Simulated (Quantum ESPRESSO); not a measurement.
Records of electronic-structure calculations.

```cif
data_nbpb
_symmetry_space_group_name_H-M 'Pm-3m'
_symmetry_Int_Tables_number 221
_cell_length_a 3.4209
_cell_length_b 3.4209
_cell_length_c 3.4209
_cell_angle_alpha 90.000
_cell_angle_beta 90.000
_cell_angle_gamma 90.000
_cell_volume 40.03
loop_
_atom_site_label
_atom_site_type_symbol
_atom_site_symmetry_multiplicity
_atom_site_Wyckoff_symbol
_atom_site_fract_x
_atom_site_fract_y
_atom_site_fract_z
_atom_site_occupancy
Nb1 Nb 1 a 0.00000 0.00000 0.00000 1
Pb1 Pb 1 b 0.50000 0.50000 0.50000 1
_calc_subject 'NbPb (Pm-3m): phonons by linear response'
_calc_method 'DFT LDA, scalar-relativistic, plane waves, PseudoDojo norm-conserving pseudopotentials'
_calc_program 'Quantum ESPRESSO 7.5'
_calc_settings_of_one_run 'cutoff 82 Ry, 8×8×8 k-mesh, Methfessel-Paxton occupations, smearing width 0.02 Ry, response threshold 1.00e-18, 2×2×2 q-mesh'
_calc_notes 'The structure was built from a prototype and need not be the compound’s stable phase. The imaginary part of the path lies between the solved wavevectors, so it may come from the interpolation. These are harmonic frequencies at zero temperature: anharmonic shifts and linewidths and thermal expansion are left out. Spin-orbit coupling is left out, which can matter for the heavy elements here. In a metal the frequencies hang on the k mesh and the smearing, most of all near Kohn anomalies. The runs are without spin polarisation, although the cell has an odd electron count or an open d or f shell, so a magnetic state was not tested. The q mesh stands for a supercell only 6.8 Å across, so branches between the solved wavevectors are rough.'
_calc_space_group_after_relaxation 'Pm-3m'
_calc_volume_per_atom '20.0 Å³'
_calc_highest_optical_zone_centre_mode_no_lo_to_term '176.2 cm⁻¹'
_calc_q_mesh '2×2×2'
_calc_lowest_mode_on_the_q_mesh_acoustic_ones_at_the_zone_centre_apart '32.1 cm⁻¹'
_calc_imaginary_modes_on_the_q_mesh 'none'
```

Wall times in the study that this comes from, which may hold more runs than are used here (LDA, NbPb, 2 atoms), on shared hosts:

| program | run | k-mesh | cutoff | q-mesh | hardware | runs | wall time |
| --- | --- | --- | --- | --- | --- | --- | --- |
| Quantum ESPRESSO's pw.x | SCF | 6×6×6 | 82 Ry | – | 4 MPI ranks of Arm Neoverse V1 | 1 | 4.9 s |
| Quantum ESPRESSO's pw.x | cell relaxation | 8×8×8 | 98 Ry | – | 4 MPI ranks of Arm Neoverse V1 | 1 | 92 s |
| Quantum ESPRESSO's pw.x | SCF | 8×8×8 | 82 Ry | – | 4 MPI ranks of Arm Neoverse V1 | 1 | 9.3 s |
| Quantum ESPRESSO's ph.x | phonons by linear response | 8×8×8 | 82 Ry | 2×2×2 | 4 MPI ranks of Arm Neoverse V1 | 1 | 15 min |
| Quantum ESPRESSO's q2r.x | real-space force constants | 8×8×8 | 82 Ry | 2×2×2 | 1 thread of Arm Neoverse V1 | 1 | 0.45 s |
| Quantum ESPRESSO's matdyn.x | phonon dispersion | 8×8×8 | 82 Ry | 2×2×2 | 1 thread of Arm Neoverse V1 | 2 | 0.45 to 0.46 s each |
| Quantum ESPRESSO's matdyn.x | phonon density of states | 8×8×8 | 82 Ry | 2×2×2 | 1 thread of Arm Neoverse V1 | 1 | 4.4 s |
| Quantum ESPRESSO's dynmat.x | zone-centre modes, IR and Raman | 8×8×8 | 82 Ry | – | 1 thread of Arm Neoverse V1 | 2 | 0.45 s each |
| Quantum ESPRESSO's dynmat.x | zone-centre modes, IR and Raman (altered settings) | 8×8×8 | 82 Ry | – | 1 thread of Arm Neoverse V1 | 1 | 0.45 s |

Each time is that of one step. Some steps read the files of earlier runs, which need not all be listed here.

[Host names and launcher messages were left out of these logs when they were recorded.]

[Logs are printed without paths, hosts, clocks, repeated set-up lines and the standing remarks that a program may print on its own settings, such as how far it seeks lower states.]

[Hosts, paths, dates, database ids (printed as entryN), source tags and the programs' standing remarks are cut or masked in the printed files.]
